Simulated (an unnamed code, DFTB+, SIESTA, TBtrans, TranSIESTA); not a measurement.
# hexatrienedithiolate between two Ag chains (relaxed at zero bias, lead layers held): electron transport, part 3 of 5

Aim: how much does the transmission of hexatrienedithiolate between two Ag chains (relaxed at zero bias, lead layers held) hang on the level of theory, and what does each level cost? The current runs along the third cell vector; the first and last atoms are layers of the leads.

SIESTA 5.4.2, the unnamed code, TranSIESTA 5.4.2, TBtrans 5.4.2 and DFTB+ 25.1; PBE, numerical atomic orbitals (DZP), PseudoDojo norm-conserving files converted to PSML; other levels are named step by step (the session's first sound run).

So far. Step 2 (Relaxing the channel): The path lists 17 of the run's 18 geometries; the energy of the last one is missing from the table. From the first geometry to the last the energy changes by -0.785 eV. Step 4 (Bulk run of the lead): SIESTA lists orbital radii in bohr. The longest on the lead's atoms, 6.90 bohr, is 3.65 Å, so two such orbitals overlap up to 7.30 Å; the nearest atoms of layers two apart are 10.64 Å apart.

**5. Self-consistent junction, 0 V, case PBE, DZP**

This step: PBE, numerical atomic orbitals (DZP), PseudoDojo norm-conserving files converted to PSML; open system by non-equilibrium Green functions (TranSIESTA 5.4.2).

System of this step: hexatrienedithiolate between two Ag chains as built, then relaxed. The cell holds 24 atoms: 10 Ag, 2 S, 6 C and 6 H. Cell: a = 11.812 Å, b = 9.000 Å, c = 36.031 Å, α = 90.0°, β = 90.0°, γ = 90.0°. Regions: left electrode layer, 3 atoms (3 Ag); scattering region, 18 atoms (4 Ag, 2 S, 6 C and 6 H); right electrode layer, 3 atoms (3 Ag). Vacuum lies along a and b. The structure's axis is c.

Now the junction itself. A periodic cycle gives a start, then the density is found from Green functions with open boundaries, summed on a complex contour that starts below the deepest valence shell.

DEV.fdf

```
SystemLabel DEV
NumberOfAtoms 24
NumberOfSpecies 4
%block ChemicalSpeciesLabel
  1 47 Ag
  2 16 S
  3 6 C
  4 1 H
%endblock ChemicalSpeciesLabel
LatticeConstant 1.0 Ang
%block LatticeVectors
  11.811589 0.000000 0.000000
  0.000000 9.000000 0.000000
  0.000000 0.000000 36.031157
%endblock LatticeVectors
AtomicCoordinatesFormat Ang
%block AtomicCoordinatesAndAtomicSpecies
  5.905794 4.500000 1.330000 1
  5.905794 4.500000 3.990000 1
  5.905794 4.500000 6.650000 1
  5.899837 4.500000 9.277741 1
  5.690111 4.499995 11.910055 1
  4.057657 4.499979 13.628517 2
  4.298972 4.499977 15.316742 3
  6.444007 4.499989 15.648546 4
  3.314216 4.499970 15.845030 4
  5.446048 4.499982 16.140455 3
  5.358378 4.499977 17.565877 3
  7.478139 4.499984 18.025990 4
  4.333456 4.499972 18.005163 4
  6.453221 4.499979 18.465290 3
  6.365542 4.499975 19.890695 3
  8.497376 4.499975 20.186126 4
  5.367596 4.499971 20.382604 4
  7.512634 4.499972 20.714420 3
  7.753940 4.499960 22.402632 2
  6.121472 4.499991 24.121095 1
  5.911747 4.500003 26.753416 1
  5.905794 4.500000 29.381157 1
  5.905794 4.500000 32.041157 1
  5.905794 4.500000 34.701157 1
%endblock AtomicCoordinatesAndAtomicSpecies
XC.Functional GGA
XC.Authors PBE
PAO.BasisSize DZP
PAO.EnergyShift 0.01 Ry
PAO.SplitNorm 0.15
Mesh.Cutoff 300 Ry
ElectronicTemperature 300 K
Spin non-polarized
MaxSCFIterations 200
SCF.MustConverge true
SCF.DM.Tolerance 0.002
SCF.H.Tolerance 0.03 eV
TS.SCF.DM.Tolerance 0.0001
TS.SCF.H.Tolerance 2.205e-04 Ry
SCF.Mixer.Method Pulay
SCF.Mixer.Weight 0.1
SCF.Mixer.History 10
WriteMullikenPop 1
%block kgrid.MonkhorstPack
  1 0 0 0.0
  0 1 0 0.0
  0 0 5 0.0
%endblock kgrid.MonkhorstPack
%block TS.Elecs
  Left
  Right
%endblock TS.Elecs
%block TS.Elec.Left
  HS ELEC.TSHS
  DM-init bulk
  chemical-potential Left
  semi-inf-direction -A3
  electrode-position 1
  bulk true
  Eta 0.0001 eV
  Out-of-core true
  tbt.Out-of-core false
%endblock TS.Elec.Left
%block TS.Elec.Right
  HS ELEC.TSHS
  DM-init bulk
  chemical-potential Right
  semi-inf-direction +A3
  electrode-position end -1
  bulk true
  Eta 0.0001 eV
  Out-of-core true
  tbt.Out-of-core false
%endblock TS.Elec.Right
%block TS.ChemPots
  Left
  Right
%endblock TS.ChemPots
%block TS.ChemPot.Left
  mu V/2
  contour.eq
    begin
      C-Left
      T-Left
    end
%endblock TS.ChemPot.Left
%block TS.Contour.C-Left
  part circle
  from -110.0 eV + V/2 to -10 kT + V/2
  points 40
  method g-legendre
%endblock TS.Contour.C-Left
%block TS.Contour.T-Left
  part tail
  from prev to inf
  points 10
  method g-fermi
%endblock TS.Contour.T-Left
%block TS.ChemPot.Right
  mu -V/2
  contour.eq
    begin
      C-Right
      T-Right
    end
%endblock TS.ChemPot.Right
%block TS.Contour.C-Right
  part circle
  from -110.0 eV - V/2 to -10 kT - V/2
  points 40
  method g-legendre
%endblock TS.Contour.C-Right
%block TS.Contour.T-Right
  part tail
  from prev to inf
  points 10
  method g-fermi
%endblock TS.Contour.T-Right
TS.Elecs.Neglect.Principal true
TS.Contours.Eq.Pole 2.5 eV
%block TS.Contours.nEq
  neq
%endblock TS.Contours.nEq
%block TS.Contour.nEq.neq
  part line
  from -|V|/2 - 5 kT to |V|/2 + 5 kT
  delta 0.02 eV
  method mid-rule
%endblock TS.Contour.nEq.neq
SaveElectrostaticPotential true
DM.UseSaveDM true
SolutionMethod transiesta
TS.Voltage 0 eV
TS.SCF.dQ.Converge false
TS.Contours.nEq.Eta 0.005 eV
```

Launch:

```console
$ OMP_NUM_THREADS=1 mpirun -n 2 siesta DEV.fdf > dzp.scf0.out
```

Output:

```text
[set-up: chosen lines alone; mixer, timer, moment and ruler lines and repeats of a warning are left out throughout]
                           *  WELCOME TO SIESTA  *
reinit: Reading from file DEV.fdf
reinit: System Label: DEV
Semicore shell(s) with  8 electrons included in the valence for Ag
# WARNING: This information might be incomplete!
siesta: System type = chain
initatomlists: Number of atoms, orbitals, and projectors:     24   324   294
redata: Spin configuration                          = none
redata: Mesh Cutoff                                 =   300.0000 Ry
redata: Max. number of SCF Iter                     =      200
Total number of electrons:   232.000000
siesta: k-grid: Number of k-points = 3
ts: Voltage                                         =    0.0000 Volts
ts: Electronic temperature                          =  300.000000 K
ts: Solution method                                 =    BTD
ts:           >> Electrodes <<
ts: >> Left
ts:   Semi-infinite direction for electrode         = negative wrt. E3
ts:   Chemical shift                                =    0.000000 eV
ts:   Electronic temperature                        =  300.000000 K
ts:   Bulk H, S in electrode region                 =    T
ts: >> Right
ts:   Semi-infinite direction for electrode         = positive wrt. E3
ts:   Chemical shift                                =    0.000000 eV
ts:   Electronic temperature                        =  300.000000 K
ts:   Bulk H, S in electrode region                 =    T
ts:            >> Residual contour <<
ts:    Number of poles                              =   16
ts:          >> Equilibrium contour <<
 Left principal cell is perfect!
 Right principal cell is perfect!
Attempting to read DM, EDM from TSDE file... Failed...
Attempting to read DM from file... Failed...
transiesta: Initialization run using siesta
InitMesh: MESH = 128 x 96 x 384 = 4718592
InitMesh: Mesh cutoff (required, used) =   300.000   313.912 Ry
[...]
iscf     Eharris(eV)        E_KS(eV)     FreeEng(eV)     dDmax    Ef(eV) dHmax(eV)
   scf:    1   -43355.590307   -43663.984177   -43664.062503  1.901963 -2.268884 46.193182
   scf:    2   -43730.607830   -43784.042137   -43784.054954  0.767811 -2.098018 35.990482
   scf:    3   -43829.892155   -43811.744213   -43811.745459  0.378597 -3.183411 16.641790
   scf:    4   -43794.184826   -43813.533006   -43813.533475  0.621691 -4.089138 13.955896
   scf:    5   -43807.977841   -43819.449930   -43819.461228  0.381521 -3.873028  9.048923
   scf:    6   -43821.835538   -43820.867593   -43820.906443  0.157337 -4.105974  7.041421
   scf:    7   -43818.896705   -43822.046805   -43822.110356  0.245464 -4.188053  3.998346
   scf:    8   -43822.793310   -43822.600069   -43822.671561  0.072569 -4.168280  0.888261
   scf:    9   -43822.646617   -43822.630577   -43822.702199  0.013754 -4.201360  0.715672
   scf:   10   -43822.439381   -43822.558971   -43822.629330  0.046537 -4.233212  1.581937
   scf:   11   -43822.654419   -43822.656625   -43822.728267  0.042176 -4.225985  0.088719
   scf:   12   -43822.298792   -43822.534682   -43822.603968  0.041563 -4.213907  1.804976
   scf:   13   -43821.572133   -43822.411080   -43822.479409  0.103753 -4.245412  2.613910
   scf:   14   -43822.729482   -43822.646095   -43822.717688  0.047876 -4.232183  0.560602
   scf:   15   -43822.660267   -43822.657244   -43822.728916  0.011151 -4.229161  0.086563
   scf:   16   -43822.644687   -43822.653925   -43822.725469  0.009745 -4.226800  0.323259
   scf:   17   -43822.658358   -43822.657474   -43822.729123  0.006114 -4.229435  0.051437
   scf:   18   -43822.657569   -43822.657547   -43822.729204  0.000835 -4.230286  0.012913
SCF Convergence by DM+H criterion
max |DM_out - DM_in|         :     0.0008353566
max |H_out - H_in|      (eV) :     0.0129133928
SCF cycle converged after 18 iterations
[...]
*  WELCOME TO TRANSIESTA  *
[...]
transiesta: Initializing bulk DM in electrodes.
[...]
transiesta: Charge distribution, target =    232.00000
Total charge                  [Q]  :    232.03746
Device                        [D]  :    117.68206
Left                          [E1] :    56.64804
Left                 / device [C1] :     0.35368
Right                         [E2] :    56.64804
Right                / device [C2] :     0.35368
Other                         [O]  :      0.35196
Excess charge                [dQ]  :  3.74633E-02
ts-q:         D        E1        C1        E2        C2         dQ
ts-q:   118.034    56.648     0.363    56.648     0.363  0.409E+00
[...]
iscf     Eharris(eV)        E_KS(eV)     FreeEng(eV)     dDmax    Ef(eV) dHmax(eV)
ts-scf:    1   -52222.000632   -52219.734122   -52219.734122  0.083285 -4.230286  1.450296
ts-q:   116.634    56.648     0.364    56.648     0.364 -0.989E+00
ts-scf:    2   -52196.167828   -52211.259713   -52211.259713  0.264082 -4.230286  7.767105
ts-q:   117.607    56.648     0.357    56.648     0.357 -0.318E-01
[... further lines left out ...]
ts-q:   117.715    56.648     0.341    56.648     0.341  0.462E-01
ts-scf:    9   -52220.313507   -52217.393314   -52217.393314  0.149639 -4.230286  0.065157
ts-q:   117.796    56.648     0.340    56.648     0.340  0.125E+00
ts-scf:   10   -52217.831098   -52217.630139   -52217.630139  0.023441 -4.230286  0.788289
ts-q:   117.857    56.648     0.341    56.648     0.341  0.187E+00
ts-scf:   11   -52218.202001   -52217.926249   -52217.926249  0.009703 -4.230286  1.080801
ts-q:   117.788    56.648     0.341    56.648     0.341  0.117E+00
ts-scf:   12   -52217.365636   -52217.646280   -52217.646280  0.014332 -4.230286  0.606511
ts-q:   117.734    56.648     0.341    56.648     0.341  0.633E-01
ts-scf:   13   -52217.217659   -52217.435166   -52217.435166  0.011985 -4.230286  0.208421
ts-q:   117.689    56.648     0.341    56.648     0.341  0.184E-01
ts-scf:   14   -52217.054066   -52217.249123   -52217.249123  0.010067 -4.230286  0.122387
ts-q:   117.675    56.648     0.341    56.648     0.341  0.421E-02
ts-scf:   15   -52217.125242   -52217.188396   -52217.188396  0.003150 -4.230286  0.230747
ts-q:   117.714    56.648     0.341    56.648     0.341  0.438E-01
ts-scf:   16   -52217.521797   -52217.355736   -52217.355736  0.008860 -4.230286  0.064227
ts-q:   117.703    56.648     0.341    56.648     0.341  0.326E-01
ts-scf:   17   -52217.261194   -52217.309022   -52217.309022  0.002493 -4.230286  0.019125
ts-q:   117.710    56.648     0.341    56.648     0.341  0.392E-01
ts-scf:   18   -52217.365131   -52217.336920   -52217.336920  0.001495 -4.230286  0.030314
ts-q:   117.706    56.648     0.341    56.648     0.341  0.352E-01
ts-scf:   19   -52217.302728   -52217.319983   -52217.319983  0.000900 -4.230286  0.000218
ts-q:   117.706    56.648     0.341    56.648     0.341  0.352E-01
ts-scf:   20   -52217.319979   -52217.319981   -52217.319981  0.000003 -4.230286  0.000201
SCF Convergence by DM+H criterion
max |DM_out - DM_in|         :     0.0000027396
max |H_out - H_in|      (eV) :     0.0002005648
     Q(TS) - Q(dev)          :     0.0351639693
SCF cycle converged after 20 iterations
[...]
siesta: E_KS(eV) =           -43823.0753
[...]
Max    0.536655    constrained
[...]
Max    0.536655    constrained
[...]
transiesta: Charge distribution, target =    232.00000
Total charge                  [Q]  :    232.03516
Device                        [D]  :    117.70568
Left                          [E1] :    56.64804
Left                 / device [C1] :     0.34072
Right                         [E2] :    56.64804
Right                / device [C2] :     0.34072
Other                         [O]  :      0.35196
Excess charge                [dQ]  :  3.51640E-02
[...]
siesta: Final energy (eV):
siesta:  Band Struct. =   -6564.376278
siesta:       Kinetic =   15482.940353
siesta:       Hartree =   37601.427364
siesta:         Edftu =       0.000000
siesta:       Eso     =       0.000000
siesta:    Ext. field =       0.000000
siesta:         Exch. =   -6495.569874
siesta:         Corr. =    -383.919647
siesta:     Bulk bias =       0.000000
siesta:   Exch.-corr. =   -6879.489521
siesta:  Ion-electron =  -91359.360789
siesta:       Ion-ion =    1331.407287
siesta:       Ekinion =       0.000000
siesta: D3 dispersion =       0.000000
siesta:         Total =  -43823.075305
ts:         E-dN  =       0.000000
ts:     Band Stru =   -2935.804522
ts:       Kinetic =    6763.075028
ts:      Ion-elec =  -91033.740140
ts:         Total =  -52217.319981
siesta:         Fermi =      -4.230286
siesta: Atomic forces (eV/Ang):
siesta:      1   -0.000002   -0.000000    0.003916
siesta:      2   -0.000967    0.000000   -0.083668
siesta:      3    0.002830   -0.000001    0.456693
siesta:      4   -0.000818    0.000001   -0.536655
siesta:      5   -0.030850   -0.000002   -0.036085
siesta:      6    0.011034    0.000001    0.039265
siesta:      7    0.007631    0.000003    0.006862
siesta:      8    0.040972   -0.000001    0.010901
siesta:      9    0.035282    0.000002    0.047518
siesta:     10    0.039735   -0.000005    0.017052
siesta:     11   -0.001456    0.000007   -0.015461
siesta:     12   -0.013688    0.000001   -0.000581
siesta:     13    0.013659    0.000000    0.000668
siesta:     14    0.001422    0.000005    0.014802
siesta:     15   -0.038758   -0.000008   -0.016245
siesta:     16   -0.035010    0.000003   -0.047640
siesta:     17   -0.041309    0.000002   -0.010750
siesta:     18   -0.008535    0.000005   -0.007416
siesta:     19   -0.011028   -0.000000   -0.038937
siesta:     20    0.030894   -0.000005    0.036092
siesta:     21    0.000817    0.000004    0.536617
siesta:     22   -0.002828   -0.000003   -0.456697
siesta:     23    0.000967    0.000000    0.083667
siesta:     24    0.000004   -0.000000   -0.003917
siesta: ----------------------------------------
siesta:    Tot   -0.000001    0.000010    0.000003
[...]
WARNING: BASIS_ENTHALPY and BASIS_HARRIS_ENTHALPY files are deprecated. They will be removed in future releases.
[...]
Mulliken Atomic Populations:
Atom #   charge [q] valence [e]  Species
     1     0.000000   19.000000  Ag
     2     0.000198   18.999802  Ag
     3     0.005422   18.994578  Ag
     4    -0.082129   19.082129  Ag
     5     0.049843   18.950157  Ag
     6    -0.052227    6.052227  S
     7     0.251283    3.748717  C
     8    -0.219456    1.219456  H
     9    -0.200036    1.200036  H
    10     0.213746    3.786254  C
    11     0.227079    3.772921  C
    12    -0.211306    1.211306  H
    13    -0.211307    1.211307  H
    14     0.227077    3.772923  C
    15     0.213748    3.786252  C
    16    -0.200038    1.200038  H
    17    -0.219458    1.219458  H
    18     0.251285    3.748715  C
    19    -0.052222    6.052222  S
    20     0.049844   18.950156  Ag
    21    -0.082131   19.082131  Ag
    22     0.005423   18.994577  Ag
    23     0.000198   18.999802  Ag
    24    -0.000000   19.000000  Ag
--------------------
 Total    -0.035164
[...]
dhscf: Vacuum level (max, mean) =    0.132489   -0.024869 eV
[...]
Job completed
Job completed
```

Numbers from this step:

| Quantity | Value |
| --- | --- |
| orbitals | 324 |
| excess charge of the open region | 0.0352 e |

The open region is not held to a fixed charge; it ends 0.035 electron over neutrality, which can shift levels.

(Part 3 of 5 ends here.)

[Logs are printed without paths, hosts, clocks, repeated set-up lines and the standing remarks that a program may print on its own settings, such as how far it seeks lower states.]

[Hosts, paths, dates, database ids (printed as entryN), source tags and the programs' standing remarks are cut or masked in the printed files.]

[The hand estimate by Mott's formula is printed only where it lies within 25 % of the full integral.]
